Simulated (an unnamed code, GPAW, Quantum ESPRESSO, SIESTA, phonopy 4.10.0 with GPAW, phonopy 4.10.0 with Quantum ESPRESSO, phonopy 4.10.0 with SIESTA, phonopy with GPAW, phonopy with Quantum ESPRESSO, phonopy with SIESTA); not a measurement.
# BaW (Pm-3m): frozen phonons in the unit cell

Aim: the zone-centre modes of BaW (Pm-3m) from the forces on displaced atoms, in more than one program.

Method: DFT LDA, plane waves, GBRV ultrasoft pseudopotentials (first level), in Quantum ESPRESSO 7.5.

Report form: the programs' logs are mostly left out.

The structure was built from a prototype and need not be the compound's stable phase.

## (1) Set-up

It takes space group Pm-3m (No. 221, cubic). Conventional cell: a = 4.215 Å, b = 4.215 Å, c = 4.215 Å, α = 90.00°, β = 90.00°, γ = 90.00°. Nearest to Ba lie 8 W at 3.65 Å. Nearest to W lie 8 Ba at 3.65 Å. Farther neighbours are not listed.

## (2) A probe with smearing

A cheap run with smearing and empty bands tells whether the crystal has a gap, which sets the smearing width and the k meshes later on.

This step: DFT LDA, scalar-relativistic, plane waves, PAW; PAW set soft_1 (unnamed code).

Contents of input.yaml:

```yaml
crystal:
  lattice:
    - [4.21453768, 0.0, 0.0]
    - [0.0, 4.21453768, 0.0]
    - [0.0, 0.0, 4.21453768]
  atoms:
    - { symbol: Ba, position: [0.0, 0.0, 0.0] }
    - { symbol: W, position: [0.5, 0.5, 0.5] }
kpoints:
  mp_grid: { grid: [4, 4, 4] }
hamiltonian:
  xc: lda
  pseudopotentials: { kind: paw, paw: { folder: soft_1 }, xc_functional: pbe }
scf:
  occupations: { method: gaussian, width: 0.1 }
output:
  forces: true
  stress: true
  eigenvalues: true
```

Run with:

```console
dft run input.yaml --threads 4 --pin off --max-ram 9216MiB --backend cpu --events-out ev --progress --plain --runs-dir out
```

It took 0.5 s on 4 threads of Arm Neoverse V2, shared host; peak memory 0.31 GiB; 1.3 s of CPU time.

Worked out from the results:

| Item | Value |
| --- | --- |
| pressure | -10.72 GPa |
| volume per atom | 37.43 Å³ |
| gap on the k-mesh | 0 eV |

No gap opens on this mesh, so smearing is kept; the start stands at -11 GPa.

## (3) Relaxing the cell, Quantum ESPRESSO LDA

A level has its own equilibrium cell, which is sought here; levels that aren't relaxed below take the first one's cell. Plane waves with GBRV ultrasoft potentials: the basis doesn't move with the atoms and converges with the cutoff.

This step: DFT LDA, plane waves, GBRV ultrasoft pseudopotentials (Quantum ESPRESSO 7.5).

Contents of relax.py:

```python
import os
import numpy as np
from ase.io import read, write
from ase.calculators.espresso import Espresso, EspressoProfile
from ase.constraints import FixSymmetry
from ase.optimize import BFGS
from ase.filters import FrechetCellFilter

def calculator(label):
    return Espresso(profile=EspressoProfile(command='mpirun -n 4 pw.x -nk 4', pseudo_dir=os.path.abspath('pseudo')), directory=label,
                    pseudopotentials={'Ba': 'Ba.upf', 'W': 'W.upf'}, kpts=(10, 10, 10),
                    input_data=dict(ecutwfc=54.0, ecutrho=324.0, occupations='smearing', smearing='fd', degauss=0.00735, conv_thr=1e-10,
                                    mixing_beta=0.7, electron_maxstep=200, tprnfor=True, tstress=True, disk_io='none'))

atoms = read('POSCAR')
atoms.set_constraint(FixSymmetry(atoms, symprec=1e-3))
atoms.calc = calculator('relax')
opt = BFGS(FrechetCellFilter(atoms), trajectory='relax.traj')
if not opt.run(fmax=0.002, steps=80):
    raise RuntimeError('relaxation not converged')
print('cell', atoms.cell.cellpar().round(4), 'volume per atom', round(atoms.get_volume() / len(atoms), 4))
```

Contents of POSCAR:

```
Ba W 
 1.0000000000000000
     4.2145376800000003    0.0000000000000000    0.0000000000000000
     0.0000000000000000    4.2145376800000003    0.0000000000000000
     0.0000000000000000    0.0000000000000000    4.2145376800000003
 Ba  W  
   1   1
Direct
  0.0000000000000000  0.0000000000000000  0.0000000000000000
  0.5000000000000000  0.5000000000000000  0.5000000000000000
```

Run with:

```console
python relax.py
```

Hardware: 4 MPI ranks.

Relaxation path:

| step | energy less that of the first step (eV) | volume (Å³) |
| --- | --- | --- |
| 1 | 0.0000 | 74.86 |
| 2 | -0.2405 | 71.09 |
| 3 | -1.2057 | 52.66 |
| 4 | -1.2436 | 44.70 |
| 5 | -1.2855 | 48.12 |
| 6 | -1.2861 | 47.72 |
| 7 | -1.2860 | 47.68 |

| cell as run | before | after | change |
| --- | --- | --- | --- |
| a (Å) | 4.215 | 3.626 | -14.0 % |
| b (Å) | 4.215 | 3.626 | -14.0 % |
| c (Å) | 4.215 | 3.626 | -14.0 % |
| volume (Å³/atom) | 37.43 | 23.84 | -36.3 % |

The relaxed structure:

```
Ba W
1.0
     3.62623    0.00000    0.00000
     0.00000    3.62623    0.00000
     0.00000    0.00000    3.62623
Ba W
1 1
Cartesian
  0.0000 0.0000 0.0000
  1.8131 1.8131 1.8131
```

Worked out from the results:

| Item | Value |
| --- | --- |
| volume per atom | 23.84 Å³ |

The cutoff is raised for this step, since the stress converges more slowly than the forces and a low one would shrink the cell.

## (4) Forces on displaced atoms, Quantum ESPRESSO LDA (own cell)

At the zone centre all cells move alike, so single atoms of the unit cell are moved, by 0.03 Å along the few directions that symmetry leaves unlike.

Contents of forces.py:

```python
import os
import numpy as np
from ase.io import read, write
from ase.calculators.espresso import Espresso, EspressoProfile
from glob import glob

def calculator(label):
    return Espresso(profile=EspressoProfile(command='mpirun -n 4 pw.x -nk 4', pseudo_dir=os.path.abspath('pseudo')), directory=label,
                    pseudopotentials={'Ba': 'Ba.upf', 'W': 'W.upf'}, kpts=(10, 10, 10),
                    input_data=dict(ecutwfc=40.0, ecutrho=240.0, occupations='smearing', smearing='fd', degauss=0.00735, conv_thr=1e-10,
                                    mixing_beta=0.7, electron_maxstep=200, tprnfor=True, tstress=False, disk_io='none'))

forces = []
for name in sorted(glob('POSCAR-*')):
    atoms = read(name, format='vasp')
    atoms.calc = calculator(name.replace('POSCAR', 'disp'))
    forces.append(atoms.get_forces())
    print(name, 'energy', round(atoms.get_potential_energy(), 6), 'eV  largest force', round(float(abs(forces[-1]).max()), 5), 'eV/A', flush=True)
np.save('forces.npy', np.array(forces))
```

Contents of POSCAR:

```
Ba W 
 1.0000000000000000
     3.6262257999999994    0.0000000000000000    0.0000000000000000
     0.0000000000000000    3.6262257999999994    0.0000000000000000
     0.0000000000000000    0.0000000000000000    3.6262257999999994
 Ba  W  
   1   1
Direct
  0.0000000000000000  0.0000000000000000  0.0000000000000000
  0.5000000000000000  0.5000000000000000  0.5000000000000000
```

Contents of displace.py:

```python
import phonopy
from phonopy.interface.calculator import read_crystal_structure, write_supercells_with_displacements

cell, info = read_crystal_structure('POSCAR', interface_mode='vasp')
ph = phonopy.Phonopy(cell, supercell_matrix=[1, 1, 1], primitive_matrix='P')
ph.generate_displacements(distance=0.03)
write_supercells_with_displacements('vasp', ph.supercell, ph.supercells_with_displacements)
ph.save('phonopy_disp.yaml')
print(len(ph.supercells_with_displacements), 'displaced supercells of', len(ph.supercell), 'atoms')
```

Run with:

```console
python displace.py
python forces.py
```

The largest force component is 0.15 eV/Å. The forces are taken at 40 Ry, well under the cutoff of the relaxation, so they carry a larger basis error.

## (5) From forces to phonons, Quantum ESPRESSO LDA (own cell)

Forces over shifts give the constants, symmetry fills in the rest, and the drift of the forces is removed so that the acoustic modes vanish at Γ.

Contents of phonons.py:

```python
import numpy as np
import phonopy

ph = phonopy.load('phonopy_disp.yaml', produce_fc=False, is_nac=False)
f = np.load('forces.npy')
ph.forces = f - f.mean(axis=1, keepdims=True)
ph.produce_force_constants()
ph.symmetrize_force_constants()
ph.run_qpoints([[0, 0, 0]])
print('THz', np.round(ph.qpoints.frequencies[0], 3))
ph.set_irreps([0, 0, 0], degeneracy_tolerance=0.05)
ph.show_irreps()
```

Run with:

```console
python phonons.py
```

Numbers from this step:

```yaml
highest_optical_zone_centre_mode_no_lo_to_term: 129.4 cm⁻¹
lowest_optical_zone_centre_mode: 129.4 cm⁻¹
```

No LO-TO term; unit eigenvectors of the mass-weighted matrix. The modes at Γ (shares of kinetic energy by element, %):

| mode | frequency (cm⁻¹) | symmetry | Ba % | W % |
| --- | --- | --- | --- | --- |
| 1 | 0.0 | T1u | 43 | 57 |
| 2 | 0.0 | T1u | 43 | 57 |
| 3 | 0.0 | T1u | 43 | 57 |
| 4 | 129.4 | T1u | 57 | 43 |
| 5 | 129.4 | T1u | 57 | 43 |
| 6 | 129.4 | T1u | 57 | 43 |

Displacements in mode 4 (129.4 cm⁻¹), the largest set to 1:
```
Ba1  0.00  0.00  1.00
W2   0.00  0.00 -0.75
```

The lowest optical mode at Γ lies at 129 cm⁻¹.

## (6) Relaxing the cell, GPAW LDA

A level has its own equilibrium cell, which is sought here; levels that aren't relaxed below take the first one's cell. Plane waves don't move with the atoms and converge with the cutoff; the PAW setups add fixed atomic parts.

This step: DFT LDA, scalar-relativistic, plane waves, GPAW PAW setups (GPAW 26.7.0).

Contents of relax.py:

```python
import os
import numpy as np
from ase.io import read, write
from gpaw import GPAW, PW, FermiDirac
from ase.constraints import FixSymmetry
from ase.optimize import BFGS
from ase.filters import FrechetCellFilter

def calculator(label):
    return GPAW(mode=PW(650), xc='LDA', kpts={'size': (12, 12, 12), 'gamma': True}, occupations=FermiDirac(0.1),
                convergence={'forces': 1e-4, 'density': 1e-7}, maxiter=200, txt=label + '.txt')

atoms = read('POSCAR')
atoms.set_constraint(FixSymmetry(atoms, symprec=1e-3))
atoms.calc = calculator('relax')
opt = BFGS(FrechetCellFilter(atoms), trajectory='relax.traj')
if not opt.run(fmax=0.002, steps=80):
    raise RuntimeError('relaxation not converged')
print('cell', atoms.cell.cellpar().round(4), 'volume per atom', round(atoms.get_volume() / len(atoms), 4))
```

POSCAR is that of step 4.

Run with:

```console
mpirun -n 4 gpaw python relax.py
```

Relaxation path:

| step | energy less that of the first step (eV) | volume (Å³) |
| --- | --- | --- |
| 1 | 0.0000 | 47.68 |
| 2 | -0.0002 | 47.76 |
| 3 | -0.0007 | 48.08 |

| conventional cell, symmetrised | before | after | change |
| --- | --- | --- | --- |
| a (Å) | 3.626 | 3.636 | +0.3 % |
| b (Å) | 3.626 | 3.636 | +0.3 % |
| c (Å) | 3.626 | 3.636 | +0.3 % |
| volume (Å³/atom) | 23.84 | 24.04 | +0.8 % |

Final coordinates:

```
Ba W
1.0
     3.63615    0.00000    0.00000
     0.00000    3.63615    0.00000
     0.00000    0.00000    3.63615
Ba W
1 1
Direct
  0.00000 0.00000 0.00000
  0.50000 0.50000 0.50000
```

Worked out from the results:

- volume per atom: 24.04 Å³

Its volume is 0.8 % above that of the first level. The cutoff is raised for this step, since the stress converges more slowly than the forces and a low one would shrink the cell.

## (7) Forces on displaced atoms, GPAW LDA (own cell)

Contents of forces.py:

```python
import os
import numpy as np
from ase.io import read, write
from gpaw import GPAW, PW, FermiDirac
from glob import glob
from ase.parallel import parprint, world

def calculator(label):
    return GPAW(mode=PW(500), xc='LDA', kpts={'size': (12, 12, 12), 'gamma': True}, occupations=FermiDirac(0.1),
                convergence={'forces': 1e-4, 'density': 1e-7}, maxiter=200, txt=label + '.txt')

forces = []
for name in sorted(glob('POSCAR-*')):
    atoms = read(name, format='vasp')
    atoms.calc = calculator(name.replace('POSCAR', 'disp'))
    forces.append(atoms.get_forces())
    parprint(name, 'energy', round(atoms.get_potential_energy(), 6), 'eV  largest force', round(float(abs(forces[-1]).max()), 5), 'eV/A', flush=True)
if world.rank == 0:
    np.save('forces.npy', np.array(forces))
```

Contents of POSCAR:

```
Ba W 
 1.0000000000000000
     3.6361461000000008    0.0000000000000000    0.0000000000000000
     0.0000000000000000    3.6361461000000008    0.0000000000000000
     0.0000000000000000    0.0000000000000000    3.6361461000000008
 Ba  W  
   1   1
Direct
  0.0000000000000000  0.0000000000000000  0.0000000000000000
  0.5000000000000000  0.5000000000000000  0.5000000000000000
```

displace.py is that of step 4.

Run with:

```console
python displace.py
mpirun -n 4 gpaw python forces.py
```

Worked out from the results:

| Item | Value |
| --- | --- |
| net force left over, by displaced cell | 0, 0 eV/Å |

The largest force component is 0.16 eV/Å.

## (8) Force constants by phonopy, GPAW LDA (own cell)

phonons.py is that of step 5.

Run with:

```console
python phonons.py
```

Numbers from this step:

```
highest optical zone-centre mode (no LO-TO term) : 133.7 cm⁻¹
lowest optical zone-centre mode                  : 133.7 cm⁻¹
```

No LO-TO term; unit eigenvectors of the mass-weighted matrix. The modes at Γ (shares of kinetic energy by element, %):

| mode | frequency (cm⁻¹) | symmetry | Ba % | W % |
| --- | --- | --- | --- | --- |
| 1 | 0.0 | T1u | 43 | 57 |
| 2 | 0.0 | T1u | 43 | 57 |
| 3 | 0.0 | T1u | 43 | 57 |
| 4 | 133.7 | T1u | 57 | 43 |
| 5 | 133.7 | T1u | 57 | 43 |
| 6 | 133.7 | T1u | 57 | 43 |

The highest optical mode goes from 129 cm⁻¹ in the first level to 134 cm⁻¹, in a cell 0.8 % larger.

## (9) The two compared: Quantum ESPRESSO LDA GBRV ultrasoft 40 (own cell) and GPAW LDA 500 (own cell)

Both runs label their modes, so like is set beside like.

Worked out from the results:

```yaml
root_mean_square_difference: 4.33 cm⁻¹
largest_difference: 4.33 cm⁻¹
```

Optical modes, paired by symmetry label. Frequencies side by side, by row:

| q (reciprocal lattice) | mode | Quantum ESPRESSO LDA GBRV ultrasoft 40 (own cell) (cm⁻¹) | GPAW LDA 500 (own cell) (cm⁻¹) |
| --- | --- | --- | --- |
| 0 0 0 | 4 | 129.4 | 133.7 |
| 0 0 0 | 5 | 129.4 | 133.7 |
| 0 0 0 | 6 | 129.4 | 133.7 |

The largest difference on the solved modes is 4.3 cm⁻¹, 3.3 % of the first level's highest frequency, on a mode that goes from 129 to 134 cm⁻¹.

## (10) Forces on displaced atoms, SIESTA LDA SZP

Strictly confined atomic orbitals (SZP) keep the basis small; forces then carry an error of the basis and a ripple from the real-space grid.

This step: DFT LDA, numerical atomic orbitals (SZP), PseudoDojo norm-conserving pseudopotentials converted to PSML (SIESTA 5.4.2).

Contents of forces.py:

```python
import os
import numpy as np
from ase.io import read, write
from ase.units import Rydberg
from ase.calculators.siesta import Siesta
from ase.calculators.siesta.parameters import Species
from glob import glob

def calculator(label):
    return Siesta(label='siesta', directory=label, command='mpirun -n 4 siesta < PREFIX.fdf > PREFIX.out', xc='PW92', basis_set='SZP',
                  energy_shift=0.002 * Rydberg, mesh_cutoff=800 * Rydberg, spin='non-polarized', pseudo_path=os.path.abspath('pseudo'), symlink_pseudos=True,
                  species=[Species(symbol=e, basis_set='SZP', pseudopotential=e + '.psml') for e in ['Ba', 'W']],
                  fdf_arguments={'kgrid.MonkhorstPack': ['12 0 0 0.0', '0 12 0 0.0', '0 0 12 0.0'], 'SCF.DM.Tolerance': 1e-6, 'MaxSCFIterations': 200, 'SCF.MustConverge': True,
                                 'ElectronicTemperature': '0.1 eV', 'SCF.Mixer.Weight': 0.2, 'SCF.Mixer.History': 8, 'Diag.ParallelOverK': True,
                                 'Grid.CellSampling': ['0.5 0.5 0.0', '0.5 0.0 0.5', '0.0 0.5 0.5']})

forces = []
for name in sorted(glob('POSCAR-*')):
    atoms = read(name, format='vasp')
    atoms.calc = calculator(name.replace('POSCAR', 'disp'))
    forces.append(atoms.get_forces())
    print(name, 'energy', round(atoms.get_potential_energy(), 6), 'eV  largest force', round(float(abs(forces[-1]).max()), 5), 'eV/A', flush=True)
np.save('forces.npy', np.array(forces))
```

Contents of POSCAR:

```
Ba W 
 1.0000000000000000
     3.6262257999999994    0.0000000000000000    0.0000000000000000
     0.0000000000000000    3.6262257999999994    0.0000000000000000
     0.0000000000000000    0.0000000000000000    3.6262257999999994
 Ba  W  
   1   1
Direct
  0.0000000000000000  0.0000000000000000  0.0000000000000000
  0.5000000000000000  0.5000000000000000  0.5000000000000000
```

displace.py is that of step 7.

Run with:

```console
python displace.py
python forces.py
```

Worked out from the results:

| Property | Result |
| --- | --- |
| net force left over, by displaced cell | 1.10e-4, 3.70e-4 eV/Å |

The largest force component is 0.32 eV/Å.

## (11) From forces to phonons, SIESTA LDA SZP

phonons.py is that of step 8.

Run with:

```console
python phonons.py
```

Worked out from the results:

```yaml
highest_optical_zone_centre_mode_no_lo_to_term: 192.7 cm⁻¹
lowest_optical_zone_centre_mode: 192.7 cm⁻¹
```

No LO-TO term; unit eigenvectors of the mass-weighted matrix. The modes at Γ (shares of kinetic energy by element, %):

| mode | frequency (cm⁻¹) | symmetry | Ba % | W % |
| --- | --- | --- | --- | --- |
| 1 | 0.0 | T1u | 43 | 57 |
| 2 | 0.0 | T1u | 43 | 57 |
| 3 | 0.0 | T1u | 43 | 57 |
| 4 | 192.7 | T1u | 57 | 43 |
| 5 | 192.7 | T1u | 57 | 43 |
| 6 | 192.7 | T1u | 57 | 43 |

The highest optical mode goes from 129 cm⁻¹ in the first level to 193 cm⁻¹ in the same cell.

## (12) The two compared: Quantum ESPRESSO LDA GBRV ultrasoft 40 (own cell) and SIESTA LDA SZP

Numbers from this step:

```
root-mean-square difference : 63.24 cm⁻¹
largest difference          : 63.24 cm⁻¹
```

Optical modes, paired by symmetry label. Frequencies side by side, by row:

| q (reciprocal lattice) | mode | Quantum ESPRESSO LDA GBRV ultrasoft 40 (own cell) (cm⁻¹) | SIESTA LDA SZP (cm⁻¹) |
| --- | --- | --- | --- |
| 0 0 0 | 4 | 129.4 | 192.7 |
| 0 0 0 | 5 | 129.4 | 192.7 |
| 0 0 0 | 6 | 129.4 | 192.7 |

The largest difference on the solved modes is 63.2 cm⁻¹, 49 % of the first level's highest frequency, on a mode that goes from 129 to 193 cm⁻¹. With one functional a miss of this size is no scatter between programs: it points to the atomic-orbital basis or the pseudopotentials of the second run.

## (13) The ladder

Results are set side by side.

Optical modes at the zone centre, no LO-TO term. Levels:

| level | volume (Å³/atom) | highest (cm⁻¹) | median (cm⁻¹) | lowest optical (cm⁻¹) | imaginary modes |
| --- | --- | --- | --- | --- | --- |
| Quantum ESPRESSO LDA GBRV ultrasoft 40 (own cell) | 23.84 | 129.4 | 129.4 | 129.4 | 0 |
| GPAW LDA 500 (own cell) | 24.04 | 133.7 | 133.7 | 133.7 | 0 |
| SIESTA LDA SZP | 23.84 | 192.7 | 192.7 | 192.7 | 0 |

The highest mode spans 129.4 to 192.7 cm⁻¹ over the rows.

## (14) Outcome

| Item | Value |
| --- | --- |
| space group after relaxation | Pm-3m |
| highest and lowest optical mode, Quantum ESPRESSO LDA GBRV ultrasoft 40 (own cell) | 129 and 129 cm⁻¹ |
| highest and lowest optical mode, GPAW LDA 500 (own cell) | 134 and 134 cm⁻¹ |
| highest and lowest optical mode, SIESTA LDA SZP | 193 and 193 cm⁻¹ |
| highest optical zone-centre mode (no LO-TO term) (first level) | 129.4 cm⁻¹ |

With Quantum ESPRESSO LDA the optical modes of BaW at the zone centre lie at 129 cm⁻¹, so it is stable at Γ. In the first level's cell, SIESTA LDA SZP misses Quantum ESPRESSO LDA GBRV ultrasoft 40 by 49 % of its highest frequency (root mean square). Each in its own relaxed cell, GPAW LDA 500 misses Quantum ESPRESSO LDA GBRV ultrasoft 40 by 3.3 % of its highest frequency (root mean square). GPAW LDA 500 (own cell) and SIESTA LDA SZP stand 46 % apart by the same measure. The levels ran on unlike k meshes (10×10×10 and 12×12×12), which enters the differences in a metal. No row of the table has an imaginary mode at the zone centre; other wavevectors were not solved. These are harmonic frequencies at zero temperature: anharmonic shifts and linewidths and thermal expansion are left out. Spin-orbit coupling is left out, which can matter for the heavy elements here. In a metal the frequencies hang on the k mesh and the smearing, most of all near Kohn anomalies. The unnamed code's run uses PAW files made for PBE under another functional. The structure is a hypothetical one, built on a prototype. The electrons are smeared by 0.1 eV in the forces, which acts like an electron temperature; in a metal or semimetal, modes can move by several per cent with it and with the k mesh.

[Host names and launcher messages were left out of these logs when they were recorded.]

[Logs are printed without paths, hosts, clocks, repeated set-up lines and the standing remarks that a program may print on its own settings, such as how far it seeks lower states.]

[Hosts, paths, dates, database ids (printed as entryN), source tags and the programs' standing remarks are cut or masked in the printed files.]
